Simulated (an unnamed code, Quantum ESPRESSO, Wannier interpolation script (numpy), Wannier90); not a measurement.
# Berry curvature and Hall response of free-standing triangular Ni monolayer, spacing 2.356 A, part 2 of 3

How large a transverse current does the Berry curvature of free-standing triangular Ni monolayer, spacing 2.356 A drive, and how does it follow the filling?

Quantum ESPRESSO and Wannier90; PBE, plane waves, spinors with spin–orbit coupling; Wannier interpolation.

So far. Step 2 (The state with spin–orbit coupling): The run ends ferromagnetic, in the typed pattern.

## Step 7: Check of the interpolation

Level of this step: PBE plane-wave DFT on spinors with spin-orbit coupling, PseudoDojo norm-conserving fully relativistic potentials; Wannier interpolation (Wannier90).

Before any sum the model is held against the path.

File w.win:

```
(the same file with)
geninterp = true
```

Run with:

```console
> OMP_NUM_THREADS=1 postw90.x w > geninterp.out
```

Output:

```text
[excerpt: banners, tables of k-points and intermediate centres left out]
                                    SYSTEM
                                    ------
                              Lattice Vectors (Ang)
                    a_1     2.356000   0.000000   0.000000
                    a_2    -1.178000   2.040356   0.000000
                    a_3     0.000000   0.000000  14.000000
                   Unit Cell Volume:      67.29910  (Ang^3)
                        Reciprocal-Space Vectors (Ang^-1)
                    b_1     2.666887   1.539728  -0.000000
                    b_2     0.000000   3.079455   0.000000
                    b_3     0.000000  -0.000000   0.448799
 *----------------------------------------------------------------------------*
 |   Site       Fractional Coordinate          Cartesian Coordinate (Ang)     |
 +----------------------------------------------------------------------------+
 | ni   1   0.00000   0.00000   0.50000   |    0.00000   0.00000   7.00000    |
 *----------------------------------------------------------------------------*
 *-------------------------------- POSTW90 -----------------------------------*
 |  Number of Wannier Functions               :                18             |
 |  Number of electrons per state             :                 1             |
 |  Scissor shift applied to conduction bands :             0.000             |
 |  Number of valence bands                   :       not defined             |
 |  Fermi energy (eV)                         :             0.000             |
 |  Output verbosity (1=low, 5=high)          :                 1             |
 |  Timing Level (1=low, 5=high)              :                 1             |
 |  Optimisation (0=memory, 3=speed)          :                 3             |
[... cut ...]
 *----------------------------------------------------------------------------*
 *----------------------------------------------------------------------------*
 *------------------------Generic Band Interpolation--------------------------*
 |  Compute Properties at given k-points      :                 T             |
 |  Calculate band gradients                  :                 F             |
 |  Write data into a single file             :                 T             |
 *----------------------------------------------------------------------------*
 *---------------------------------- K-MESH ----------------------------------*
 +----------------------------------------------------------------------------+
 |                    Distance to Nearest-Neighbour Shells                    |
 |                    ------------------------------------                    |
 |          Shell             Distance (Ang^-1)          Multiplicity         |
 |          -----             -----------------          ------------         |
 +----------------------------------------------------------------------------+
 | The b-vectors are chosen automatically                                     |
 | The following shells are used:                       1,  2                 |
 +----------------------------------------------------------------------------+
 |                        Shell   # Nearest-Neighbours                        |
 |                        -----   --------------------                        |
 |                          1               6                                 |
 |                          2               2                                 |
 +----------------------------------------------------------------------------+
 | Completeness relation is fully satisfied [Eq. (B1), PRB 56, 12847 (1997)]  |
 +----------------------------------------------------------------------------+
 |                  b_k Vectors (Ang^-1) and Weights (Ang^2)                  |
 |                  ----------------------------------------                  |
 |            No.         b_k(x)      b_k(y)      b_k(z)        w_b           |
 |            ---        --------------------------------     --------        |
 +----------------------------------------------------------------------------+
 |                           b_k Directions (Ang^-1)                          |
 |                           -----------------------                          |
 |            No.           x           y           z                         |
 |            ---        --------------------------------                     |
 +----------------------------------------------------------------------------+
 Reading restart information from file w.chk :
 written on   at 22:43:00 ... done
 *---------------------------------------------------------------------------*
 |                      Generic Band Interpolation routines                  |
 *---------------------------------------------------------------------------*
 |                                All done.                                  |
 *---------------------------------------------------------------------------*
 All done: postw90 exiting
```

Wannier model against the run's bands. Electronic bands along the path, in eV, zero at the Fermi level; # counts the bands kept:

| point | #7 | #8 | #9 | #10 | #11 | #12 | #13 | #14 |
| --- | --- | --- | --- | --- | --- | --- | --- | --- |
| Γ | -1.48 | -1.29 | -0.84 | -0.74 | 0.42 | 0.53 | 0.65 | 0.79 |
| halfway | -1.23 | -1.15 | -1.01 | -0.87 | -0.37 | 0.28 | 5.68 | 5.72 |
| M | -0.26 | -0.10 | 0.11 | 0.77 | 2.58 | 2.70 | 8.09 | 8.32 |
| halfway | -0.75 | -0.62 | -0.34 | -0.23 | 4.60 | 4.71 | 8.31 | 8.50 |
| K | -1.20 | -1.08 | -0.70 | -0.22 | 8.19 | 8.29 | 8.34 | 8.40 |
| halfway | -1.15 | -1.10 | -0.71 | -0.40 | 0.11 | 0.26 | 7.39 | 7.40 |
| Γ | -1.48 | -1.29 | -0.84 | -0.74 | 0.42 | 0.53 | 0.65 | 0.79 |

The same for DFT:

| point | #7 | #8 | #9 | #10 | #11 | #12 | #13 | #14 |
| --- | --- | --- | --- | --- | --- | --- | --- | --- |
| Γ | -1.48 | -1.29 | -0.84 | -0.74 | 0.42 | 0.53 | 0.65 | 0.79 |
| M | -0.26 | -0.10 | 0.10 | 0.77 | 2.53 | 2.65 | 7.62 | 7.82 |
| K | -1.21 | -1.09 | -0.70 | -0.22 | 7.90 | 7.96 | 8.02 | 8.07 |
| Γ | -1.48 | -1.29 | -0.84 | -0.74 | 0.42 | 0.53 | 0.65 | 0.79 |

Numbers from this step:

- miss along the path near the Fermi energy, r.m.s.: 0.0269 eV
- miss along the path near the Fermi energy, largest: 0.2159 eV

## Step 8: Hall conductivity by postw90

postw90 sums the same curvature point by point at zero temperature, here on a coarse mesh as a check of size and sign.

File w.win:

```
(the same file with)
berry = true
berry_task = ahc
berry_kmesh = 77 77 1
berry_curv_adpt_kmesh = 5
berry_curv_adpt_kmesh_thresh = 200
fermi_energy_min = -2.5126
fermi_energy_max = -0.5126
fermi_energy_step = 0.1
```

Run with:

```console
> OMP_NUM_THREADS=1 mpirun -n 2 postw90.x w > ahc.out
```

Output:

```text
[excerpt: banners, tables of k-points and intermediate centres left out]
                                    SYSTEM
                                    ------
                              Lattice Vectors (Ang)
                    a_1     2.356000   0.000000   0.000000
                    a_2    -1.178000   2.040356   0.000000
                    a_3     0.000000   0.000000  14.000000
                   Unit Cell Volume:      67.29910  (Ang^3)
                        Reciprocal-Space Vectors (Ang^-1)
                    b_1     2.666887   1.539728  -0.000000
                    b_2     0.000000   3.079455   0.000000
                    b_3     0.000000  -0.000000   0.448799
 *----------------------------------------------------------------------------*
 |   Site       Fractional Coordinate          Cartesian Coordinate (Ang)     |
 +----------------------------------------------------------------------------+
 | ni   1   0.00000   0.00000   0.50000   |    0.00000   0.00000   7.00000    |
 *----------------------------------------------------------------------------*
 *-------------------------------- POSTW90 -----------------------------------*
 |  Number of Wannier Functions               :                18             |
 |  Number of electrons per state             :                 1             |
 |  Scissor shift applied to conduction bands :             0.000             |
 |  Number of valence bands                   :       not defined             |
 |  Fermi energy     :      21 steps from   -2.513 to   -0.513 eV             |
 |  Output verbosity (1=low, 5=high)          :                 1             |
 |  Timing Level (1=low, 5=high)              :                 1             |
 |  Optimisation (0=memory, 3=speed)          :                 3             |
[... cut ...]
 ==========     0.0001    -0.0002    17.6895
 Fermi energy (ev):   -1.5126
  Points triggering refinement:    0( 0.00%)
 AHC (S/cm)       x          y          z
 ==========     0.0005     0.0001  -168.7633
 Fermi energy (ev):   -1.4126
  Points triggering refinement:    5( 0.08%)
 AHC (S/cm)       x          y          z
 ==========    -0.0029     0.0034   269.3465
 Fermi energy (ev):   -1.3126
  Points triggering refinement:    0( 0.00%)
 AHC (S/cm)       x          y          z
 ==========     0.0005    -0.0008   138.1885
 Fermi energy (ev):   -1.2126
  Points triggering refinement:    6( 0.10%)
 AHC (S/cm)       x          y          z
 ==========     0.0000    -0.0004   269.0988
 Fermi energy (ev):   -1.1126
  Points triggering refinement:    6( 0.10%)
 AHC (S/cm)       x          y          z
 ==========    -0.0000    -0.0003   496.0408
 Fermi energy (ev):   -1.0126
  Points triggering refinement:    6( 0.10%)
 AHC (S/cm)       x          y          z
 ==========     0.0002    -0.0001   417.7896
 Fermi energy (ev):   -0.9126
  Points triggering refinement:    6( 0.10%)
 AHC (S/cm)       x          y          z
 ==========     0.0002     0.0001   173.3967
 Fermi energy (ev):   -0.8126
  Points triggering refinement:    0( 0.00%)
 AHC (S/cm)       x          y          z
 ==========     0.0001     0.0000   112.3814
 Fermi energy (ev):   -0.7126
  Points triggering refinement:    0( 0.00%)
 AHC (S/cm)       x          y          z
 ==========    -0.0001    -0.0009   112.8147
 Fermi energy (ev):   -0.6126
  Points triggering refinement:    0( 0.00%)
 AHC (S/cm)       x          y          z
 ==========     0.0004     0.0013    72.3491
 Fermi energy (ev):   -0.5126
  Points triggering refinement:    0( 0.00%)
 AHC (S/cm)       x          y          z
 ==========     0.0003     0.0015    52.8952
 All done: postw90 exiting
```

T = 0 K, mesh [77, 77, 1]. Anomalous Hall conductivity, xy against shift of the Fermi energy, zero at the Fermi energy typed for the model:

| shift of the Fermi energy (eV) | anomalous Hall conductivity, xy (e²/h) |
| --- | --- |
| -1.000 | -1.95 |
| -0.900 | 0.799 |
| -0.800 | -0.732 |
| -0.700 | -0.073 |
| -0.600 | -0.653 |
| -0.500 | -0.219 |
| -0.400 | -0.23 |
| -0.300 | 0.502 |
| -0.200 | 0.251 |
| -0.100 | 0.064 |
| 0.000 | -0.61 |
| 0.100 | 0.973 |
| 0.200 | 0.499 |
| 0.300 | 0.972 |
| 0.400 | 1.79 |
| 0.500 | 1.51 |
| 0.600 | 0.627 |
| 0.700 | 0.406 |
| 0.800 | 0.408 |
| 0.900 | 0.261 |
| 1.000 | 0.191 |

The scan is centred on the Fermi energy typed for the model. At zero temperature and on this coarse mesh it is a rough check: at zero shift it gives -0.610 against -0.226 from the script's dense sum, whose Fermi energy is moved by +19 meV.

(Part 2 of 3 ends here.)

[Logs and program files are shortened in this print: banners, set-up blocks, solver, clock and traceback lines can be left out without a mark of their own.]

[Logs are printed without paths, hosts, clocks, repeated set-up lines and the standing remarks that a program may print on its own settings, such as how far it seeks lower states.]

[Hosts, paths, dates, database ids (printed as entryN), source tags and the programs' standing remarks are cut or masked in the printed files.]

[Where a cell is said to come from a database of computed structures, the database is the Materials Project.]

[Lattice constants of own cells that a recipe calls measured were typed without a cited source.]

[This study's Quantum ESPRESSO runs used version 7.5.]
